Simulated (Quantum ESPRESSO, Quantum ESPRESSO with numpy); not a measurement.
## AlAs: Seebeck coefficient, 600 K against p-type doping, fitted and tested on a withheld row

System: AlAs, 1 Al and 1 As in the cell, space group F-43m. Cell as run: a = 4.016, b = 4.016, c = 4.016 Å, angles 60.0, 60.0, 60.0°, 2 atoms. From the study “AlAs: band edges, effective masses and transport”.

Method: DFT PBEsol, scalar-relativistic, plane waves, GBRV ultrasoft pseudopotentials (Quantum ESPRESSO 7.5). Settings shared by all rows: cutoff 40 Ry. The valence top is 3-fold degenerate, so holes have several branches whose masses depend on direction. Spin–orbit coupling, left out here, would split a branch off, which lowers the hole density of states and the p-type Seebeck coefficient. Semilocal functionals usually give gaps that are too small, and light masses that are too light along with them. Spin–orbit coupling is left out, which can shift and split bands of the heavier elements.

Mean of the diagonal.

Results; the value marked ? is withheld:

```tsv
p-type doping (cm⁻³)	Seebeck coefficient, 600 K (μV/K)
1.000e17	862.4
1.000e18	664.0
3.000e18	569.4
1.000e19	?
3.000e19	371.6
1.000e20	269.6
3.000e20	180.8
1.000e21	101.0
```

Choose a law, fit it, and give the withheld Seebeck coefficient, 600 K (p-type doping = 1.000e19 cm⁻³).

**Law.** For a non-degenerate semiconductor the Seebeck coefficient moves by (k/e) ln 10 = 198 μV/K for each decade of carriers, a straight line in log10 n. Only rows with |S| over 200 μV/K (a picked bound, near the onset of degeneracy) and past any maximum of |S| are used. In symbols, S = c0 + c1 log10 n, with Seebeck coefficient, 600 K in μV/K.

**Fit.** Least squares on 5 rows: the means are 18.5908 for log10 n and 547.4 for the value; the sums about the means are Sxx = 5.66383 and Sxy = -1119.76. So c1 = Sxy/Sxx = -197.704 and c0 = 547.4 − c1 × 18.5908 = 4222.87.

```tsv
p-type doping (cm⁻³)	log10 n	computed	fit	computed − fit
1.000e17	17	862.4	861.90	0.50
1.000e18	18	664.0	664.20	-0.20
3.000e18	18.477	569.4	569.89	-0.49
3.000e19	19.477	371.6	372.19	-0.59
1.000e20	20	269.6	268.79	0.81
```

The slope is -198 μV/K a decade, 100 % of the non-degenerate 198.

**Prediction.** At p-type doping = 1.000e19 cm⁻³, log10 n = 19, so the law predicts 466.49 μV/K. The computed value is 465.8 μV/K, 0.69 below the prediction (0.1 % of it). The row lies between fitted rows, so this is an interpolation. The miss is 1.3 times the rms residual of the fit, 0.55.

Measured cost of this study's runs, whether or not they are used above (Quantum ESPRESSO's pw.x, PBEsol, AlAs, 2 atoms, cutoff 40 Ry), all on 4 MPI ranks of Arm Neoverse V1, shared host:

| run | k-mesh | dense mesh | runs | wall time |
| --- | --- | --- | --- | --- |
| SCF | 6×6×6 | – | 1 | 2 s |
| cell relaxation | 8×8×8 | – | 1 | 9.3 s |
| SCF | 8×8×8 | – | 1 | 3 s |
| states at fixed density | 18×18×18 | 18×18×18 | 1 | 13 s |
| bands at fixed density | – | – | 2 | 4.3 to 16 s each |

Each time is that of one step. Some steps read the files of earlier runs, which need not all be listed here.

[Launcher and loader lines and one remark on files are left out of these logs.]

[Logs are printed without paths, hosts, clocks, repeated set-up lines and the standing remarks that a program may print on its own settings, such as how far it seeks lower states.]

[Hosts, paths, dates, database ids (printed as entryN), source tags and the programs' standing remarks are cut or masked in the printed files.]
